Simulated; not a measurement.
# From PBE to G0W0: H5PbCN2Cl3 (CH(NH2)2PbCl3), part 2 of 2

Wanted: the gap of H5PbCN2Cl3 (CH(NH2)2PbCl3) with a many-body correction, and the time that it takes.

PBE, then G0W0 on it, plane waves, PAW. Known limits of the many-body steps: finite bands, screening cutoff and k mesh; no spin-orbit coupling in G0W0.

So far. Step 2 (Bands along the symmetry lines): Over mesh and path the gap is 2.405 eV, direct, at k = (0.500, 0.500, 0.500).

The structure was built from a prototype and need not be the compound's stable phase.

**3. One-shot GW**

G0W0 replaces the xc potential by a self-energy built once from the orbitals of the start. Levels are corrected in the window of bands that the input names, at points of the mesh.

This step: G0W0 on PBE, plane waves, PAW.

input.yaml reads:

```yaml
crystal:
  lattice:
    - [5.7282835527, 0.048551154, 0.4288679693]
    - [0.048551154, 5.769545975, 0.0874697529]
    - [0.4288679693, 0.0874697529, 5.7663837902]
  atoms:
    - { symbol: C, position: [-0.0111951298, 0.9380888228, 0.0370054125] }
    - { symbol: H, position: [-0.0465182322, 0.7732140464, 0.1320864497] }
    - { symbol: "N", position: [0.86437709, -0.0072171863, 0.8702428206] }
    - { symbol: "N", position: [0.1534877824, 0.0667359739, 0.0986236692] }
    - { symbol: H, position: [0.7377910629, 0.8828217039, -0.1638765438] }
    - { symbol: H, position: [0.2455438668, 1.0112463104, 0.2293377254] }
    - { symbol: H, position: [0.8936249781, 0.141357539, 0.768622581] }
    - { symbol: H, position: [0.2014572969, 0.2238117111, 1.0209609389] }
    - { symbol: Pb, position: [0.492655442, 0.4931810684, 0.4893672165] }
    - { symbol: Cl, position: [0.4763544825, 0.5307706152, -0.0153264549] }
    - { symbol: Cl, position: [0.4909499362, -0.0122746919, 0.4916979883] }
    - { symbol: Cl, position: [0.0003310393, 0.4736284638, 0.5382993598] }
kpoints:
  mp_grid: { grid: [4, 4, 4] }
hamiltonian:
  xc: pbe
scf:
  occupations: { method: fixed }
gw:
  n_empty_bands: 790
  ecut_chi: 150.0
  qp_bands: [v4, c4]
  qp_kpoints: band_edges
  screening: { model: contour_deformation }
```

On the command line:

```console
> dft run input.yaml --threads 3 --pin off --max-ram 92160MiB --backend cuda --events-out ev --progress --plain --runs-dir out --devices 1 --max-vram 13GiB  # rebuilt from the run's record
```

Numbers of over 12 decimals in the logs are rounded to 6 here.

The log of the run:

```text
GPUs: using 1 of 1 available (devices: 1).
[...]
GPU FFT provider: cuFFT
GPU libraries: cuBLAS 13.8.2, cuFFT 12.4.0, cuSOLVER 12.3.4
Crystal: 12 atoms, lattice volume = 189.462 Å³
Basis set: ecut = 420 eV, 3735 PW (Γ)
Bands: 39, of which v1, the nominal top of the filled ones, is band 27 counted from 1 (26 counted from 0)
Symmetry: 1 space group operations
[...]
k-points: 36 of 64 (time reversal used)
[...]
GPU buffer pool allocated for 64000 grid points (all kernels)
[...]
SCF iter   1: F=—  HF=-16250.266182 eV  |F-HF|=—  |Δ(HF+E_count)|=         —  Δρ=3.50e-3  dr2=3.36e-2  ethr=1.77e-3  ⟨swp⟩=4.5  Hψ=5492  notcnv=0  defer=357
[...]
SCF iter   8: F=-16250.254603 eV  HF=-16250.254603 eV  |F-HF|=1.87e-8  |Δ(HF+E_count)|=   3.11e-7  Δρ=2.21e-6  dr2=1.14e-8  ethr=1.85e-10  ⟨swp⟩=13.5  Hψ=7847  notcnv=0
SCF 1 converged in 8 iterations: F = -16250.254603 eV  dr2 = 1.14e-8
[...]
NSCF: frozen V_eff on 36 k-points
the band table was solved once the SCF had ended and its energy, with any forces and stress, was formed, with the checks that follow a solve (5924 applications of the Hamiltonian). They found nothing against the state; the energy, forces and stress were not computed again (output.eigenvalues in the input reference)
[...]
G₀W₀ screening: q 1/36
[... further progress lines ...]
SCF converged after 8 iterations
Free energy (F): -16250.254603 eV
[...]
Internal energy: -16250.254603 eV  (E = F + TS)
E sigma→0 (E₀):  -16250.254603 eV
Fermi energy:    2.328607 eV
[...]
--- Band table (eV; the first three rows and the last of 36) ---
  k-point 0: bands = [... 23 lower, 0.5662, 0.5939, 0.6673, 0.9375, 6.0559, 7.2317, 7.7805, 8.3374, ... 8 higher]
  k-point 1: bands = [... 23 lower, 0.5394, 0.6287, 0.7767, 0.8999, 6.1082, 6.7340, 7.7015, 8.0266, ... 8 higher]
  k-point 2: bands = [... 23 lower, 0.5585, 0.5923, 0.9333, 1.1269, 5.5815, 6.1574, 7.7839, 7.9130, ... 8 higher]
  k-point 35: bands = [... 23 lower, 0.7413, 0.9106, 1.0238, 2.3286, 4.7334, 4.9050, 4.9970, 6.1309, ... 8 higher]
--- G₀W₀: contour deformation, 6 samples at zero and on the imaginary axis and 3 off it, 64 q-points, 790 empty bands' worth ---
  eigenvalues of the whole cell's RPA ε∞ on this k-mesh (on a slab, of 1 + 4πα/V) = 3.4559, 3.9116, 4.1901; static W/v taken at q = 0 is 0.260121
  gw.qp_kpoints: band_edges: 23 of 36 stored k-points solved, in 2 passes; an edge of the gap read off the rows below is read off those points alone
    valence top: of the k-points left out ik 15 came nearest to being solved in a further pass, in band 27 (counted from 1, as in the quasiparticle table): it holds the edge there only if its correction is more favourable than any solved in that band by at least 1.193 eV; those differ by 0.401 eV
    conduction bottom: of the k-points left out ik 15 came nearest to being solved in a further pass, in band 28 (counted from 1, as in the quasiparticle table): it holds the edge there only if its correction is more favourable than any solved in that band by at least 1.184 eV; those differ by 1.016 eV
    ik  band        ε_KS         Σx   Σc(E_QP)       V_xc       Z   E_QP_lin       E_QP  E_QP is
     0    24      0.5662   -20.5530     3.0773   -16.1090  0.7419    -0.8502    -0.8004  root
     0    25      0.5939   -20.5520     3.0488   -16.1643  0.7408    -0.7927    -0.7450  root
     0    26      0.6673   -20.5650     3.1244   -16.0619  0.7399    -0.7629    -0.7114  root
     0    27      0.9375   -20.7725     3.0300   -16.4071  0.7414    -0.4443    -0.3979  root
     0    28      6.0559    -8.7021    -4.0733   -14.2268  0.7875     7.5443     7.5073  root
     0    29      7.2317    -5.2529    -3.6487    -9.4102  0.8154     7.7445     7.7403  root
     0    30      7.7805    -8.4272    -4.1065   -13.1124  0.7634     8.3692     8.3592  root
     0    31      8.3374    -9.5565    -4.3804   -14.5479  0.7409     8.9623     8.9483  root
     2    24      0.5585   -20.3762     3.1318   -15.8606  0.7390    -0.8788    -0.8253  root
     2    25      0.5923   -20.4540     3.1057   -15.9806  0.7396    -0.8266    -0.7755  root
     2    26      0.9333   -21.0341     2.8654   -16.8313  0.7529    -0.4444    -0.4042  root
     2    27      1.1269   -20.5222     2.0837   -17.3379  0.7558     0.0007     0.0263  root
     2    28      5.5815    -8.9623    -3.5057   -12.9668  0.7946     6.0844     6.0803  root
     2    29      6.1574    -9.1045    -4.1690   -14.7928  0.7838     7.7189     7.6768  root
     2    30      7.7839    -8.6720    -4.0723   -13.3296  0.7654     8.3790     8.3692  root
     2    31      7.9130    -8.4456    -4.1152   -13.1535  0.7650     8.5159     8.5057  root
     5    24      0.5409   -20.4258     3.0713   -15.9961  0.7403    -0.8676    -0.8175  root
     5    25      0.7115   -20.5746     3.0897   -16.1089  0.7416    -0.7151    -0.6646  root
     5    26      0.9066   -21.0270     2.8772   -16.8027  0.7534    -0.4813    -0.4405  root
     5    27      1.2894   -20.2711     1.8703   -17.3315  0.7599     0.1969     0.2200  root
     5    28      5.3558    -8.6622    -3.4534   -12.5905  0.7980     5.8344     5.8308  root
     5    29      6.2022    -9.2537    -4.1862   -14.9770  0.7824     7.7829     7.7392  root
     5    30      6.6794    -9.2509    -3.7794   -13.5829  0.7806     7.2385     7.2320  root
     5    31      7.5202    -8.3396    -3.9620   -12.8707  0.7728     8.0972     8.0893  root
     7    24      0.5431   -20.3756     3.1476   -15.8275  0.7398    -0.9118    -0.8574  root
     7    25      0.8231   -20.7408     2.9327   -16.4983  0.7432    -0.5304    -0.4867  root
     7    26      1.0581   -20.9889     2.6877   -17.0212  0.7531    -0.2584    -0.2220  root
     7    27      1.2029   -20.8074     2.2721   -17.3699  0.7565     0.0091     0.0376  root
     7    28      5.5882    -9.0188    -3.5159   -13.0439  0.7955     6.1016     6.0974  root
     7    29      6.2027    -9.2107    -4.1930   -14.9380  0.7826     7.7806     7.7371  root
     7    30      7.2273    -7.4338    -3.8315   -11.8071  0.7817     7.7756     7.7690  root
     7    31      7.9242    -7.0617    -3.9914   -11.6759  0.7829     8.5568     8.5469  root
     8    24      0.6322   -20.5836     3.0431   -16.1773  0.7430    -0.7796    -0.7310  root
     8    25      0.7191   -20.5516     3.0214   -16.1859  0.7415    -0.6733    -0.6253  root
     8    26      1.0035   -21.1090     2.8435   -16.9382  0.7531    -0.3631    -0.3238  root
     8    27      1.3405   -20.3649     1.8910   -17.3881  0.7609     0.2311     0.2546  root
     8    28      5.3827    -8.7310    -3.4667   -12.6823  0.7986     5.8709     5.8672  root
     8    29      6.2219    -9.2983    -4.1817   -14.9829  0.7819     7.7668     7.7248  root
     8    30      6.4413    -8.8847    -3.7192   -13.1842  0.7836     7.0284     7.0216  root
     8    31      7.5335    -8.2514    -3.9578   -12.7829  0.7750     8.1152     8.1072  root
[...]
34    28      4.9782    -8.1911    -3.3911   -12.0373  0.8043     5.4363     5.4333  root
    34    29      5.0627    -8.1268    -3.3929   -11.9690  0.8038     5.5150     5.5121  root
    34    30      6.0346    -8.9134    -3.9840   -14.1571  0.7873     7.3222     7.2942  root
    34    31      6.3695    -9.0814    -3.8021   -13.6413  0.7846     7.1384     7.1273  root
    35    24      0.7413   -20.8148     2.9889   -16.4847  0.7450    -0.6449    -0.5999  root
    35    25      0.9106   -20.8531     3.0599   -16.4281  0.7424    -0.5027    -0.4546  root
    35    26      1.0238   -20.8927     3.0317   -16.5175  0.7421    -0.3661    -0.3196  root
    35    27      2.3286   -19.9646     1.0671   -17.9631  0.7756     1.3807     1.3942  root
    35    28      4.7334    -7.7938    -3.3534   -11.5822  0.8062     5.1710     5.1683  root
    35    29      4.9050    -7.9305    -3.3780   -11.7362  0.8064     5.3354     5.3328  root
    35    30      4.9970    -8.2218    -3.3961   -12.0656  0.8062     5.4475     5.4447  root
    35    31      6.1309    -9.0649    -4.1713   -14.7437  0.7841     7.6799     7.6384  root
```

Wall time 3.2 min (1 × NVIDIA H100 80GB HBM3 (shared by 6 runs) with 3 threads of AMD EPYC 7R13 (Zen 3), shared host); peak memory 7.2 GiB.

Numbers from this step:

| Property | Result |
| --- | --- |
| bands summed | 817 |
| RPA ε∞ on this mesh (eigenvalues) | 3.456, 3.912, 4.190 |
| plane waves in the screening matrix | 791 |
| q-points in the mesh | 64 |
| G0W0 gap over the corrected points | 3.774 eV |
| k of the valence top | -0.5, -0.5, -0.5 |
| k of the conduction bottom | -0.5, -0.5, -0.5 |
| starting gap on the mesh | 2.405 eV |
| Z at the valence top | 0.7756 |
| Z at the conduction bottom | 0.8062 |
| least direct G0W0 gap over the corrected points | 3.774 eV |

Over 23 of 36 irreducible mesh points the G0W0 gap is 3.774 eV, direct, at k = (-0.500, -0.500, -0.500). The PBE gap of this run on the mesh is 2.405 eV. The two states that bound the G0W0 gap lie that far apart at the start, so the correction of the gap is 3.774 − 2.405 = +1.369 eV.

Labels follow the order of the start: v1 is the top filled band, c1 the lowest empty one; levels that stay degenerate share a row, the window can cut a multiplet, doubted levels are not marked in this list, bands outside the window were not corrected, and the list may be a part of the corrected levels. The levels before and after the correction (eV, zero at the valence-band top of each column):

```tsv
	conduction bottom	valence top
Kohn-Sham	2.40	0.00
G0W0	3.77	0.00
```

```tsv
	level	occupation	energy (eV)
Kohn-Sham	(-0.5 -0.5 -0.5) v4	2	-1.587
Kohn-Sham	(-0.5 -0.5 -0.5) v3	2	-1.418
Kohn-Sham	(-0.5 -0.5 -0.5) v2	2	-1.305
Kohn-Sham	(-0.5 -0.5 -0.5) v1	2	0.000
Kohn-Sham	(-0.5 -0.5 -0.5) c1	0	2.405
Kohn-Sham	(-0.5 -0.5 -0.5) c2	0	2.576
Kohn-Sham	(-0.5 -0.5 -0.5) c3	0	2.668
Kohn-Sham	(-0.5 -0.5 -0.5) c4	0	3.802
G0W0	(-0.5 -0.5 -0.5) v4	2	-1.994
G0W0	(-0.5 -0.5 -0.5) v3	2	-1.849
G0W0	(-0.5 -0.5 -0.5) v2	2	-1.714
G0W0	(-0.5 -0.5 -0.5) v1	2	0.000
G0W0	(-0.5 -0.5 -0.5) c1	0	3.774
G0W0	(-0.5 -0.5 -0.5) c2	0	3.939
G0W0	(-0.5 -0.5 -0.5) c3	0	4.051
G0W0	(-0.5 -0.5 -0.5) c4	0	6.244
```

The parts of the quasiparticle energy for the two states that bound the G0W0 gap, in eV on the run's own scale (QP = start + Σx + Σc − Vxc, with Σc at the quasiparticle energy):

```tsv
edge	k	band	start	Σx	Σc	Vxc	Z	QP
valence top	(-0.500, -0.500, -0.500)	27	2.329	−19.965	1.067	−17.963	0.776	1.394
conduction bottom	(-0.500, -0.500, -0.500)	28	4.733	−7.794	−3.353	−11.582	0.806	5.168
```

**4. Spin-orbit coupling in PBE**

This run has two-component orbitals with spin-orbit coupling.

This step: DFT, PBE with spin-orbit coupling, plane waves, PAW.

input.yaml: that of step 3 with these lines changed.

```diff
@@ -20,2 +20,5 @@
   mp_grid: { grid: [4, 4, 4] }
+  band_path:
+    path: [[0.0, 0.0, 0.0], [0.5, 0.0, 0.0], [0.5, 0.5, 0.0], [0.5, 0.5, 0.5]]
+    npoints: 1
 hamiltonian:
@@ -24,7 +27,7 @@
   occupations: { method: fixed }
-gw:
-  n_empty_bands: 790
-  ecut_chi: 150.0
-  qp_bands: [v4, c4]
-  qp_kpoints: band_edges
-  screening: { model: contour_deformation }
+  n_extra_bands: 16
+magnetization:
+  noncollinear: true
+  spin_orbit: true
+output:
+  eigenvalues: true
```

The log of the run:

```text
[...]
GPUs: using 1 of 1 available (devices: 1).
[...]
non-collinear run that drives no moment, with spin-orbit: no starting moment large enough to seed its density (crystal.atoms[].spin), no starting occupations that ask for one, no magnetisation constraint and no magnetic field, so the semilocal B_xc is pinned to zero
[...]
GPU FFT provider: cuFFT
GPU libraries: cuBLAS 13.8.2, cuFFT 12.4.0, cuSOLVER 12.3.4
Crystal: 12 atoms, lattice volume = 189.462 Å³
Basis set: ecut = 420 eV, 3735 PW (Γ)
Bands: 70, of which v1, the nominal top of the filled ones, is band 54 counted from 1 (53 counted from 0)
Symmetry: 1 space group operations + 1 with time reversal
[...]
k-points: 36 of 64 (time reversal used)
Projection manifold: j_resolved (fully-relativistic pseudo-atomic orbitals)
[...]
GPU buffer pool allocated for 64000 grid points (all kernels)
[...]
SCF iter   1: F=—  HF=-16291.086936 eV  |F-HF|=—  |Δ(HF+E_count)|=         —  Δρ=7.21e-2  dr2=8.17e0  dr2_m=0.00e0 (ungated)  ethr=3.10e-3  |M|=0.00e0 ∫|m|=0.00e0 μB  |m|>n=0.0e0 m-floor=0.0e0 τ_xc=0.0e0  β_m=0.30  ⟨swp⟩=5.0  Hψ=10831  notcnv=0  defer=430
[...]
spin=Noncollinear: Resta preconditioning applied to the charge; magnetization (m_x, m_y, m_z) channels mix plain (no charge-response kernel on spin).
SCF iter   2: F=—  HF=-16289.421915 eV  |F-HF|=—  |Δ(HF+E_count)|=    1.67e0  Δρ=4.45e-2  dr2=2.88e0  dr2_m=0.00e0 (ungated)  ethr=3.10e-3  |M|=0.00e0 ∫|m|=0.00e0 μB  |m|>n=0.0e0 m-floor=0.0e0 τ_xc=0.0e0  β_m=0.50  ⟨swp⟩=3.0  Hψ=5107  notcnv=0  defer=423
[...]
SCF iter  10: F=-16288.690164 eV  HF=-16288.690164 eV  |F-HF|=2.66e-8  |Δ(HF+E_count)|=   2.84e-7  Δρ=1.97e-6  dr2=1.05e-8  dr2_m=0.00e0 (ungated)  ethr=1.85e-10  |M|=0.00e0 ∫|m|=0.00e0 μB  |m|>n=0.0e0 m-floor=0.0e0 τ_xc=0.0e0  ⟨swp⟩=19.9  Hψ=15417  notcnv=0
SCF 1 converged in 10 iterations: F = -16288.690164 eV  dr2 = 1.05e-8
[...]
concurrent solve slots: 2 of 3 are kept, ahead of what memory takes: no pass of the eigensolver takes more rounds on 2
[...]
SCF converged after 10 iterations
Magnetization: |M| = 0.0000 μB,  M = (+0.0000, +0.0000, +0.0000) μB
Absolute magnetization: 0.0000 μB (∫|m|)
  site 0: m = (+0.0000, +0.0000, +0.0000) μB, |m| = 0.0000 μB  (R = 0.45 Å)
  site 1: m = (+0.0000, +0.0000, +0.0000) μB, |m| = 0.0000 μB  (R = 0.45 Å)
  site 2: m = (+0.0000, +0.0000, +0.0000) μB, |m| = 0.0000 μB  (R = 0.42 Å)
  site 3: m = (+0.0000, +0.0000, +0.0000) μB, |m| = 0.0000 μB  (R = 0.42 Å)
  site 4: m = (+0.0000, +0.0000, +0.0000) μB, |m| = 0.0000 μB  (R = 0.42 Å)
  site 5: m = (+0.0000, +0.0000, +0.0000) μB, |m| = 0.0000 μB  (R = 0.42 Å)
  site 6: m = (+0.0000, +0.0000, +0.0000) μB, |m| = 0.0000 μB  (R = 0.42 Å)
  site 7: m = (+0.0000, +0.0000, +0.0000) μB, |m| = 0.0000 μB  (R = 0.42 Å)
  site 8: m = (+0.0000, +0.0000, +0.0000) μB, |m| = 0.0000 μB  (R = 1.16 Å)
  site 9: m = (+0.0000, +0.0000, +0.0000) μB, |m| = 0.0000 μB  (R = 0.98 Å)
  site 10: m = (+0.0000, +0.0000, +0.0000) μB, |m| = 0.0000 μB  (R = 0.92 Å)
  site 11: m = (+0.0000, +0.0000, +0.0000) μB, |m| = 0.0000 μB  (R = 0.96 Å)
Free energy (F): -16288.690164 eV
[...]
Internal energy: -16288.690164 eV  (E = F + TS)
E sigma→0 (E₀):  -16288.690164 eV
Fermi energy:    2.331457 eV
[...]
--- Band table (eV; the first three rows and the last of 36) ---
  k-point 0: bands = [... 50 lower, 0.6544, 0.6544, 0.9196, 0.9196, 6.0421, 6.0421, 6.8461, 6.8461, ... 12 higher]
  k-point 1: bands = [... 50 lower, 0.7526, 0.7709, 0.8770, 0.8932, 6.0531, 6.0918, 6.1230, 6.3179, ... 12 higher]
  k-point 2: bands = [... 50 lower, 0.9156, 0.9156, 1.1311, 1.1311, 5.1943, 5.1943, 6.1429, 6.1429, ... 12 higher]
  k-point 35: bands = [... 50 lower, 1.0017, 1.0017, 2.3315, 2.3315, 3.6760, 3.6760, 5.2423, 5.2423, ... 12 higher]
```

Run time: 10 s. Hardware: 1 × NVIDIA H100 80GB HBM3 (shared by 6 runs) with 3 threads; peak memory 1 GiB; 9.3 s of CPU time.

Numbers from this step:

- gap: 1.345 eV
- valence top at: R
- conduction bottom at: R
- least direct gap: 1.345 eV

Over mesh and listed points the gap is 1.345 eV, direct, at k = (0.500, 0.500, 0.500). PBE+SOC against PBE: 1.345 − 2.405 = −1.060 eV, with the same mesh, set of files (read in its fully relativistic form for the spin-orbit run) and cutoff, and both edges at the same k points. The spin-orbit run sees mesh and listed points alone, so its gap is an upper bound: the coupling can move an edge off these points, the more so as this crystal has no centre of inversion, and the change over the zone, its sign included where it is small, is not known.

**5. Side by side**

Each gap is the least one over the points named; times are wall times on shared hosts, not benchmarks. A G0W0 time includes the run's own self-consistent start. Runs with listed points see these and the mesh alone, so an edge that moves elsewhere is missed. Symmetry makes (0.500, 0.500, 0.500) and (-0.500, -0.500, -0.500) one point.

```tsv
level	mesh	files, cutoff	bands summed, screening	points	gap (eV)	valence top	conduction bottom	least direct gap (eV)	time
PBE	4×4×4	soft_2 PAW, 420 eV	-	mesh and path	2.405	(0.500, 0.500, 0.500)	(0.500, 0.500, 0.500)	2.405	15 s
PBE+SOC	4×4×4	soft_2 PAW, 420 eV	-	mesh and listed points	1.345	(0.500, 0.500, 0.500)	(0.500, 0.500, 0.500)	1.345	10 s
G0W0@PBE	4×4×4	soft_2 PAW, 420 eV	817, 150 eV	23 of 36 irreducible mesh points	3.774	(-0.500, -0.500, -0.500)	(-0.500, -0.500, -0.500)	3.774	3.2 min
```

**6. Outcome**

```json
{
 "PBE gap over mesh and path": "2.405 eV, direct, at k = (0.500, 0.500, 0.500)",
 "G0W0@PBE gap over 23 of 36 irreducible mesh points": "3.774 eV, direct, at k = (-0.500, -0.500, -0.500)",
 "PBE+SOC gap over mesh and listed points": "1.345 eV",
 "GW settings": "4×4×4 mesh, 790 empty bands, screening to 150 eV",
 "known limits": "finite bands, screening cutoff and k mesh; no spin-orbit coupling in G0W0"
}
```

**Reading.** Over 23 of 36 irreducible mesh points the G0W0 gap is 3.774 eV, direct, at k = (-0.500, -0.500, -0.500). The PBE gap of this run on the mesh is 2.405 eV. The two states that bound the G0W0 gap lie that far apart at the start, so the correction of the gap is 3.774 − 2.405 = +1.369 eV. The valence state moves by 1.394 − 2.329 = −0.935 eV and the conduction state by 5.168 − 4.733 = +0.435 eV, on the run's own scale; how far single levels stand from their limit in bands is not shown. Both edges that PBE shows over mesh and path lie at k points where levels were corrected. Levels at other points were not corrected, so a lower G0W0 gap elsewhere in the zone is not ruled out. No second run with other bands and screening cutoff is shown, so the distance to the basis limit is not known. PBE+SOC against PBE: 1.345 − 2.405 = −1.060 eV, with the same mesh, set of files (read in its fully relativistic form for the spin-orbit run) and cutoff, and both edges at the same k points. The spin-orbit run sees mesh and listed points alone, so its gap is an upper bound: the coupling can move an edge off these points, the more so as this crystal has no centre of inversion, and the change over the zone, its sign included where it is small, is not known. What spin-orbit coupling does to the G0W0 levels was not computed, so no sum with the G0W0 gap is formed. The G0W0 runs are scalar-relativistic. No pair of G0W0 runs that differ in the mesh alone is shown (4×4×4 is a supercell whose nearest images lie 23 Å apart), so the error from the mesh is not known here. G0W0 is shown with one set of atomic data (soft_2 PAW), so the error from the files is not known here.

[Paths, hosts, dates, memory and timing lines, banners, echoed tables and standing remarks are left out of the program output.]

[Logs are printed without paths, hosts, clocks, repeated set-up lines and the standing remarks that a program may print on its own settings, such as how far it seeks lower states.]

[Runs of the session that timed out or met a known fault of the program may be left out.]

[Cells called generated may have been cut or substituted from an entry of the Crystallography Open Database or the Materials Project.]

[Hosts, paths, dates, database ids (printed as entryN), source tags and the programs' standing remarks are cut or masked in the printed files.]

[Where an RPA ε∞ is given, it is that of the G0W0 mesh and is not shown converged in it. Names of k-points follow the symmetry that the program found, which can be lower than the space group named. Band edges on a path are those of the sampled points; other points can move an edge, and change direct to indirect where valleys lie close.]

[Hybrid gaps are those of their k-mesh and are not shown converged in it.]
